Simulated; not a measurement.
# H-capped Sn nanowire along [110] (24 atoms) in motion

Wanted: a short trajectory of H-capped Sn nanowire along [110] (24 atoms) with its pair distributions.

Method: Kohn-Sham DFT, PBE, PAW (set soft_2), plane waves.

## Step 1: Set-up

The cell holds 24 atoms: 8 Sn and 16 H. Cell: a = 13.597 Å, b = 12.792 Å, c = 18.354 Å, α = 90.0°, β = 90.0°, γ = 90.0°. It derives from Sn (diamond-structure). Round section of size parameter 3.53 Å cut from diamond-structure Sn (a = 6.489 Å) along [110], 4 periods, broken bonds capped with H, 10 Å of vacuum. Regions: wire, 8 atoms (8 Sn); hydrogen, 16 atoms (16 H). Vacuum lies along a and b. The structure repeats along c.

What the set-up can't give: The Brillouin zone is sampled at Γ only, in a cell whose periodic width is 18 Å.

## Step 2: Dynamics started at 300 K

A Nosé–Hoover thermostat steers the temperature while disturbing the dynamics little. The time step is 0.5 fs, short enough for the stretching of bonds to hydrogen.

The input, input.yaml:

```yaml
crystal:
  lattice:
    - [13.59679, 0.0, 0.0]
    - [0.0, 12.79242, 0.0]
    - [0.0, 0.0, 18.35366]
  atoms:
    - { symbol: Sn, position: [0.44087, 0.50027, 0.00123] }
    - { symbol: Sn, position: [0.55955, 0.49939, 0.12735] }
    - { symbol: Sn, position: [0.44194, 0.49864, 0.25116] }
    - { symbol: Sn, position: [0.56041, 0.49925, 0.374] }
    - { symbol: Sn, position: [0.43969, 0.49955, 0.49751] }
    - { symbol: Sn, position: [0.55866, 0.49933, 0.62377] }
    - { symbol: Sn, position: [0.44218, 0.50207, 0.75212] }
    - { symbol: Sn, position: [0.55951, 0.50076, 0.87567] }
    - { symbol: H, position: [0.36818, 0.39276, 0.99771] }
    - { symbol: H, position: [0.36982, 0.6103, 0.99948] }
    - { symbol: H, position: [0.63425, 0.60658, 0.12496] }
    - { symbol: H, position: [0.6343, 0.39116, 0.12869] }
    - { symbol: H, position: [0.36692, 0.60719, 0.24907] }
    - { symbol: H, position: [0.36609, 0.38984, 0.24997] }
    - { symbol: H, position: [0.63307, 0.39307, 0.37438] }
    - { symbol: H, position: [0.63092, 0.61011, 0.37539] }
    - { symbol: H, position: [0.36787, 0.39184, 0.50051] }
    - { symbol: H, position: [0.37016, 0.60859, 0.49817] }
    - { symbol: H, position: [0.63263, 0.39285, 0.62656] }
    - { symbol: H, position: [0.63189, 0.60888, 0.62501] }
    - { symbol: H, position: [0.36704, 0.6095, 0.74959] }
    - { symbol: H, position: [0.36811, 0.391, 0.75128] }
    - { symbol: H, position: [0.63276, 0.61119, 0.87585] }
    - { symbol: H, position: [0.63278, 0.39049, 0.87419] }
kpoints:
  mp_grid: { grid: [1, 1, 1] }
hamiltonian:
  xc: pbe
scf:
  occupations: { method: fermi_dirac, width: 0.025 }
output:
  forces: true
md:
  timestep: 0.5
  n_steps: 176
  ensemble: nvt_nose_hoover
  temperature: 300
  initial_velocities: maxwell_boltzmann
  seed: 5951
```

The run is started by

```console
> dft run input.yaml --threads 4 --pin off --max-ram 8192MiB --backend cpu --events-out ev --progress --plain --runs-dir out
```

Numbers of over 12 decimals in the logs are rounded to 6 here.

Output:

```text
Warning: md: disabling space-group detection — thermal motion breaks the input geometry's symmetry, so no spatial operation reduces the k-mesh or symmetrises the density; time reversal is kept, so that k and −k are solved as one point where they differ and the mesh holds both, and exact exchange and, on two spinor components, a DFT+U term hold to it where the run has them: [...]
Engine: dft, aarch64-unknown-linux-gnu
Pseudopotentials: kind: paw
Pseudopotential: Sn, paw, valence charge 14, recommended cutoff 420 eV (normal), Sn.paw
Pseudopotential: H, paw, valence charge 1, recommended cutoff 420 eV (normal), H.paw
[... 5 lines on functional and potentials left out ...]
Crystal: 24 atoms, lattice volume = 3192.359 Å³
Basis set: ecut = 420 eV, 62507 PW (Γ), exchange–correlation on 192×180×250 points (8 copies of the dense FFT grid, shifted against one another)
Bands: 88, of which v1, the nominal top of the filled ones, is band 64 counted from 1 (63 counted from 0)
Symmetry: 1 space group operations
k-points: 1
[... 5 lines on functional and potentials left out ...]
Initial density: superposition of atomic densities (neutral atoms: chi_scale 0, normalization atom), corrected by the library's trained network
Initial wavefunctions: pseudopotential atomic-orbital guess
Functional: x = pbe(κ = 0.804, μ = 0.219515), c = pbe(β = 0.066725)
SCF iter   1: F=—  HF=-48441.187805 eV  |F-HF|=—  |Δ(HF+E_count)|=         —  Δρ=6.61e-4  dr2=3.11e-2  ethr=1.77e-3  ⟨swp⟩=7.0  Hψ=397  notcnv=0  defer=16
preconditioner: auto → Resta (q_TF=auto, 1.596 Å⁻¹)  ε∞=1.3  [insulator: Δε(μ)=2.404 eV  Ē_g=8.459 eV  σ=0.025 eV  W_gap=1.00  n_scr=224 (ndim 8)  ℏωp=4.6 eV  f_vac=0.805  D(μ)=0.00/eV (n_scr^D=0)  ε∞_Penn≈1.3  vacuum switching on, ρ_ref=5.2e-3 e/Å³]
SCF iter   2: F=—  HF=-48441.198903 eV  |F-HF|=—  |Δ(HF+E_count)|=   1.11e-2  Δρ=2.96e-4  dr2=5.38e-3  ethr=2.43e-5  ⟨swp⟩=4.0  Hψ=176  notcnv=0  defer=19
SCF iter   3: F=—  HF=-48441.203378 eV  |F-HF|=—  |Δ(HF+E_count)|=   4.47e-3  Δρ=9.91e-5  dr2=7.24e-4  ethr=4.21e-6  ⟨swp⟩=3.0  Hψ=138  notcnv=0  defer=19
SCF iter   4: F=—  HF=-48441.203835 eV  |F-HF|=—  |Δ(HF+E_count)|=   4.58e-4  Δρ=3.61e-5  dr2=5.70e-5  ethr=5.65e-7  ⟨swp⟩=2.0  Hψ=138  notcnv=0  defer=19
SCF iter   5: F=—  HF=-48441.203930 eV  |F-HF|=—  |Δ(HF+E_count)|=   9.49e-5  Δρ=1.13e-5  dr2=5.45e-6  ethr=4.45e-8  ⟨swp⟩=2.0  Hψ=128  notcnv=0  defer=19
SCF iter   6: F=—  HF=-48441.203885 eV  |F-HF|=—  |Δ(HF+E_count)|=   4.46e-5  Δρ=2.36e-6  dr2=2.40e-7  ethr=4.26e-9  ⟨swp⟩=2.0  Hψ=112  notcnv=0  defer=19
SCF iter   7: F=-48441.203886 eV  HF=-48441.203885 eV  |F-HF|=1.21e-7  |Δ(HF+E_count)|=   5.76e-8  Δρ=7.25e-7  dr2=2.20e-8  ethr=1.87e-11  ⟨swp⟩=6.0  Hψ=304  notcnv=0
SCF 1 converged in 7 iterations: F = -48441.203886 eV  dr2 = 2.20e-8
  greatest PAW one-centre occupation: 0.990 electrons in one spin orbital (limit 2), on the Sn atom at site 0 (counted from 0), in its partial waves of l = 2
md step     0: t =     0.00 fs  T =   300.0 K  F+E_penalty+E_count = -48441.20388560 eV  E_kin = 0.891894 eV  conserved = -48440.31199161 eV  (7 SCF iters)
[... from here on, the SCF cycles and remarks between the steps are left out ...]
md step     1: t =     0.50 fs  T =   301.2 K  F+E_penalty+E_count = -48441.20754288 eV  E_kin = 0.895545 eV  conserved = -48440.31199755 eV  (7 SCF iters)
md step     2: t =     1.00 fs  T =   297.5 K  F+E_penalty+E_count = -48441.19631058 eV  E_kin = 0.884427 eV  conserved = -48440.31188374 eV  (7 SCF iters)
md step     3: t =     1.50 fs  T =   289.3 K  F+E_penalty+E_count = -48441.17181202 eV  E_kin = 0.860132 eV  conserved = -48440.31168042 eV  (7 SCF iters)
md step     4: t =     2.00 fs  T =   277.7 K  F+E_penalty+E_count = -48441.13708614 eV  E_kin = 0.825661 eV  conserved = -48440.31142758 eV  (7 SCF iters)
md step     5: t =     2.50 fs  T =   264.0 K  F+E_penalty+E_count = -48441.09597876 eV  E_kin = 0.784820 eV  conserved = -48440.31116533 eV  (3 SCF iters)
md step     6: t =     3.00 fs  T =   249.4 K  F+E_penalty+E_count = -48441.05251901 eV  E_kin = 0.741608 eV  conserved = -48440.31092683 eV  (2 SCF iters)
md step     7: t =     3.50 fs  T =   235.3 K  F+E_penalty+E_count = -48441.01039346 eV  E_kin = 0.699689 eV  conserved = -48440.31073510 eV  (3 SCF iters)
md step     8: t =     4.00 fs  T =   222.7 K  F+E_penalty+E_count = -48440.97258655 eV  E_kin = 0.662037 eV  conserved = -48440.31060128 eV  (3 SCF iters)
md step     9: t =     4.50 fs  T =   212.2 K  F+E_penalty+E_count = -48440.94120247 eV  E_kin = 0.630757 eV  conserved = -48440.31052540 eV  (2 SCF iters)
md step    10: t =     5.00 fs  T =   204.2 K  F+E_penalty+E_count = -48440.91744434 eV  E_kin = 0.607060 eV  conserved = -48440.31050124 eV  (6 SCF iters)
md step    11: t =     5.50 fs  T =   198.9 K  F+E_penalty+E_count = -48440.90170154 eV  E_kin = 0.591344 eV  conserved = -48440.31051884 eV  (3 SCF iters)
md step    12: t =     6.00 fs  T =   196.2 K  F+E_penalty+E_count = -48440.89368855 eV  E_kin = 0.583336 eV  conserved = -48440.31056764 eV  (3 SCF iters)
md step    13: t =     6.50 fs  T =   195.8 K  F+E_penalty+E_count = -48440.89258934 eV  E_kin = 0.582226 eV  conserved = -48440.31064102 eV  (3 SCF iters)
md step    14: t =     7.00 fs  T =   197.4 K  F+E_penalty+E_count = -48440.89717900 eV  E_kin = 0.586796 eV  conserved = -48440.31073496 eV  (2 SCF iters)
md step    15: t =     7.50 fs  T =   200.3 K  F+E_penalty+E_count = -48440.90591324 eV  E_kin = 0.595504 eV  conserved = -48440.31084549 eV  (3 SCF iters)
md step    16: t =     8.00 fs  T =   204.0 K  F+E_penalty+E_count = -48440.91699360 eV  E_kin = 0.606558 eV  conserved = -48440.31096853 eV  (2 SCF iters)
md step    17: t =     8.50 fs  T =   207.9 K  F+E_penalty+E_count = -48440.92842619 eV  E_kin = 0.617966 eV  conserved = -48440.31110084 eV  (3 SCF iters)
md step    18: t =     9.00 fs  T =   211.1 K  F+E_penalty+E_count = -48440.93809757 eV  E_kin = 0.627620 eV  conserved = -48440.31123706 eV  (2 SCF iters)
md step    19: t =     9.50 fs  T =   213.1 K  F+E_penalty+E_count = -48440.94388804 eV  E_kin = 0.633411 eV  conserved = -48440.31136673 eV  (2 SCF iters)
md step    20: t =    10.00 fs  T =   213.0 K  F+E_penalty+E_count = -48440.94383678 eV  E_kin = 0.633389 eV  conserved = -48440.31147675 eV  (6 SCF iters)
md step    21: t =    10.50 fs  T =   210.6 K  F+E_penalty+E_count = -48440.93636154 eV  E_kin = 0.625989 eV  conserved = -48440.31154988 eV  (3 SCF iters)
md step    22: t =    11.00 fs  T =   205.3 K  F+E_penalty+E_count = -48440.92051846 eV  E_kin = 0.610284 eV  conserved = -48440.31156656 eV  (3 SCF iters)
md step    23: t =    11.50 fs  T =   197.2 K  F+E_penalty+E_count = -48440.89626802 eV  E_kin = 0.586247 eV  conserved = -48440.31151301 eV  (3 SCF iters)
[...]
md step   169: t =    84.50 fs  T =   242.3 K  F+E_penalty+E_count = -48440.87805137 eV  E_kin = 0.720483 eV  conserved = -48440.31140169 eV  (3 SCF iters)
md step   170: t =    85.00 fs  T =   238.5 K  F+E_penalty+E_count = -48440.86487283 eV  E_kin = 0.709198 eV  conserved = -48440.31138142 eV  (6 SCF iters)
md step   171: t =    85.50 fs  T =   232.1 K  F+E_penalty+E_count = -48440.84370760 eV  E_kin = 0.689964 eV  conserved = -48440.31128188 eV  (3 SCF iters)
md step   172: t =    86.00 fs  T =   223.5 K  F+E_penalty+E_count = -48440.81637816 eV  E_kin = 0.664587 eV  conserved = -48440.31110007 eV  (3 SCF iters)
md step   173: t =    86.50 fs  T =   214.0 K  F+E_penalty+E_count = -48440.78596634 eV  E_kin = 0.636123 eV  conserved = -48440.31085133 eV  (3 SCF iters)
md step   174: t =    87.00 fs  T =   204.7 K  F+E_penalty+E_count = -48440.75656182 eV  E_kin = 0.608627 eV  conserved = -48440.31056952 eV  (3 SCF iters)
md step   175: t =    87.50 fs  T =   197.3 K  F+E_penalty+E_count = -48440.73273211 eV  E_kin = 0.586625 eV  conserved = -48440.31030330 eV  (2 SCF iters)
md step   176: t =    88.00 fs  T =   193.2 K  F+E_penalty+E_count = -48440.71875993 eV  E_kin = 0.574365 eV  conserved = -48440.31010816 eV  (6 SCF iters)
SCF converged after 6 iterations
Free energy (F): -48440.718760 eV
Harris-Foulkes:  -48440.718760 eV  (|F-HF|=2.42e-9)
Internal energy: -48440.718760 eV  (E = F + TS)
E sigma→0 (E₀):  -48440.718760 eV
Fermi energy:    -2.955634 eV
--- Per-component energies (eV) ---
  E_band       = -2343.022546
  E_kinetic    = 1706.181381
  E_local      = -33292.642599  (includes V_loc(G=0)·N_el)
  E_nonlocal   = -227.763071
  E_hartree    = 16652.233989
  E_xc         = -3186.902089
  E_vxc        = -933.299192  (∫ρ·V_xc dr)
  E_paw        = -33128.062426  (= ΣΔE_a)
  E_vpaw       = -2899.951040  (= ΣTr[D̂ρ^β])
  E_aug_tail   = -0.018401  (compensation charges beyond the density's cutoff)
  E_ewald      = 3036.254456
  E_smearing   = -0.000000  (= −TS)
  E_closure    = -0.000000  (closes the sum)
  Σ components = -48440.718760   (vs F -48440.718760, Δ=0.00e0)
--- Forces (eV/Å), atoms counted from 1 ---
  atom   1  Sn     1.10710215     0.70915397    -0.19632936
  atom   2  Sn     0.63500420    -0.07594571     0.16184452
  atom   3  Sn     0.60759482     0.08025245    -0.06913152
  atom   4  Sn    -0.00247567    -0.08415986     0.16430314
  atom   5  Sn     1.38670574     0.42630688    -0.15343456
  atom   6  Sn    -0.34600010     0.94997934    -0.42114322
  atom   7  Sn    -0.11299784    -0.29464380     0.52563103
  atom   8  Sn    -1.24657413     0.41555488    -0.20678301
  atom   9  H     -0.89640961    -1.06932734     0.04581322
  atom  10  H     -0.44700766     0.31511596    -0.00219313
  atom  11  H     -0.31855123    -0.27549204     0.08034470
  atom  12  H     -0.17402823     0.33416876    -0.06937967
  atom  13  H     -0.12380882     0.15353560     0.11764432
  atom  14  H     -0.13811346    -0.14172297     0.08203206
[...]
atom  23  H      0.45693336     0.55774081     0.06375689
  atom  24  H      0.67065942    -0.82592681    -0.06113410
  max |Σ_I F_I| component: 4.39e-5 eV/Å
--- MD trajectory: 176 steps, t = 0.0 → 88.0 fs ---
  final state: T = 193.2 K   F+E_penalty+E_count = -48440.71875993 eV   E_kin = 0.574365 eV
  conserved energy: peak-to-peak 1.889e-3 eV (7.872e-5 eV/atom) over 88.0 fs
```

The job ended after 8.1 min (4 threads of Arm Neoverse V2, shared host; peak memory 1.8 GiB).

The program notes that it switched symmetry off.

The trajectory, sampled:

```csv
time (fs),T (K),potential (meV/atom),conserved (meV/atom)
0.0,300,0.0,0.00
6.0,196,12.9,0.06
11.5,197,12.8,0.02
17.5,184,14.6,0.02
23.5,164,17.2,0.06
29.5,222,10.3,0.02
35.0,173,16.7,0.05
41.0,135,21.8,0.06
47.0,190,15.3,0.02
53.0,172,18.0,0.05
58.5,176,18.1,0.06
64.5,224,12.9,0.03
70.5,224,13.7,0.07
76.5,239,12.8,0.05
82.0,225,15.3,0.05
88.0,193,20.2,0.08
```

Mean square displacement from the first frame to the last: Sn 0.024 Å², H 0.16 Å².

Positions (Å) and forces (eV/Å) at 88.0 fs:

```xyz
24
Lattice="13.597 0.000 0.000 0.000 12.792 0.000 0.000 0.000 18.354" Properties=species:S:1:pos:R:3:forces:R:3 pbc="T T T"
Sn    5.973    6.330    0.071    1.107    0.709   -0.196
Sn    7.663    6.230    2.273    0.635   -0.076    0.162
Sn    6.068    6.441    4.576    0.608    0.080   -0.069
Sn    7.681    6.199    6.898   -0.003   -0.084    0.164
Sn    5.976    6.419    9.174    1.387    0.426   -0.153
Sn    7.545    6.650   11.470   -0.346    0.950   -0.421
Sn    5.999    6.514   13.714   -0.113   -0.295    0.526
Sn    7.514    6.374   16.100   -1.247    0.416   -0.207
H     5.199    4.909   18.656   -0.896   -1.069    0.046
H     5.058    7.715   18.707   -0.447    0.315   -0.002
H     8.926    7.464    2.235   -0.319   -0.276    0.080
H     8.512    4.688    2.398   -0.174    0.334   -0.069
H     5.279    7.959    4.504   -0.124    0.153    0.118
H     4.874    5.216    4.535   -0.138   -0.142    0.082
H     8.495    4.631    6.911   -0.226    0.405    0.018
H     8.936    7.431    7.086   -0.377   -0.316   -0.111
H     5.051    5.126    9.596   -0.823   -0.864    0.036
H     5.170    7.896    9.261   -0.449    0.382   -0.160
H     8.888    5.697   11.459    0.849   -0.915    0.120
H     8.311    8.199   11.515   -0.087    0.158   -0.009
H     4.838    7.778   13.794    0.083    0.244    0.047
H     4.951    5.158   13.637   -0.029   -0.270   -0.004
H     8.396    7.798   16.147    0.457    0.558    0.064
H     8.515    5.081   16.333    0.671   -0.826   -0.061
```

Mean square displacement against time lag:

```csv
time lag (fs),H (Å²),Sn (Å²)
0.5,1.0e-4,5.2e-6
2.0,0.00160,8.1e-5
4.0,0.00601,3.1e-4
5.5,0.0106,5.6e-4
7.5,0.0175,9.7e-4
9.5,0.0244,0.00144
11.0,0.0293,0.00183
13.0,0.0355,0.00240
15.0,0.0418,0.00304
16.5,0.0470,0.00358
18.5,0.0549,0.00438
20.0,0.0616,0.00502
22.0,0.0711,0.00593
24.0,0.0801,0.00683
25.5,0.0860,0.00749
27.5,0.0920,0.00831
29.5,0.0954,0.00909
31.0,0.0965,0.00965
33.0,0.0966,0.0104
34.5,0.0962,0.0110
36.5,0.0957,0.0119
38.5,0.0957,0.0127
40.0,0.0959,0.0134
42.0,0.0959,0.0143
44.0,0.0949,0.0151
```

The drift taken off is the plain mean over atoms, not the centre of mass, so with hydrogen in the cell the heavy atoms' values at short lags are too large.

Over the second half of 88 fs the temperature averages 208 K with swings of 34 K r.m.s. The conserved energy stays within 0.079 meV/atom, peak to peak. From first frame to last H has the largest mean square displacement, 0.16 Å² at the end; the farthest move is 0.73 Å. The mean temperature of 208 K lies well off the 300 K of the input, so the thermostat hasn't yet brought the run to equilibrium. The run spans 0.09 ps, too short for its means to be equilibrium values.

## Step 3: Local order late in the run

The g(r) is a mean over the second half.

Mean of 14 frames; normalised to the volume that the atoms fill. g(r), total and by pair (bins of 0.1 Å):

```csv
r (Å),total,H-H,H-Sn,Sn-Sn
1.55,0.00,0.00,0.00,0.00
1.65,1.78,0.00,4.00,0.00
1.75,6.19,0.00,13.90,0.00
1.85,0.44,0.00,0.99,0.00
1.95,0.00,0.00,0.00,0.00
2.05,0.00,0.00,0.00,0.00
2.15,0.00,0.00,0.00,0.00
2.25,0.00,0.00,0.00,0.00
2.35,0.00,0.00,0.00,0.00
2.45,0.00,0.00,0.00,0.00
2.55,0.07,0.15,0.00,0.00
2.65,0.34,0.54,0.00,0.85
2.75,1.30,1.54,0.00,5.56
2.85,1.25,1.10,0.00,6.83
2.95,0.26,0.29,0.00,1.17
3.05,0.02,0.06,0.00,0.00
3.15,0.00,0.00,0.00,0.00
3.25,0.00,0.00,0.00,0.00
3.35,0.00,0.00,0.00,0.00
3.45,0.09,0.00,0.21,0.00
3.55,0.21,0.00,0.48,0.00
3.65,0.62,0.00,1.40,0.00
3.75,1.36,0.00,3.07,0.00
3.85,0.94,0.07,2.04,0.00
3.95,0.38,0.18,0.67,0.00
4.05,0.19,0.26,0.15,0.00
4.15,0.14,0.31,0.00,0.00
4.25,0.38,0.86,0.00,0.00
4.35,0.42,0.95,0.00,0.00
4.45,0.47,1.02,0.04,0.00
4.55,0.74,0.80,0.09,3.09
4.65,0.53,0.45,0.21,2.16
4.75,0.55,0.46,0.75,0.14
4.85,0.75,0.32,1.37,0.00
4.95,0.69,0.41,1.14,0.00
5.05,0.69,0.75,0.80,0.00
5.15,0.53,0.99,0.19,0.00
5.25,0.38,0.75,0.10,0.00
5.35,0.23,0.48,0.04,0.00
5.45,0.14,0.31,0.00,0.00
5.55,0.11,0.26,0.00,0.00
5.65,0.06,0.13,0.00,0.00
5.75,0.03,0.08,0.00,0.00
5.85,0.02,0.05,0.00,0.00
```

[end of part 1 of 2]

[Logs are printed without paths, hosts, clocks, repeated set-up lines and the standing remarks that a program may print on its own settings, such as how far it seeks lower states.]

[Hosts, paths, dates, database ids (printed as entryN), source tags and the programs' standing remarks are cut or masked in the printed files.]
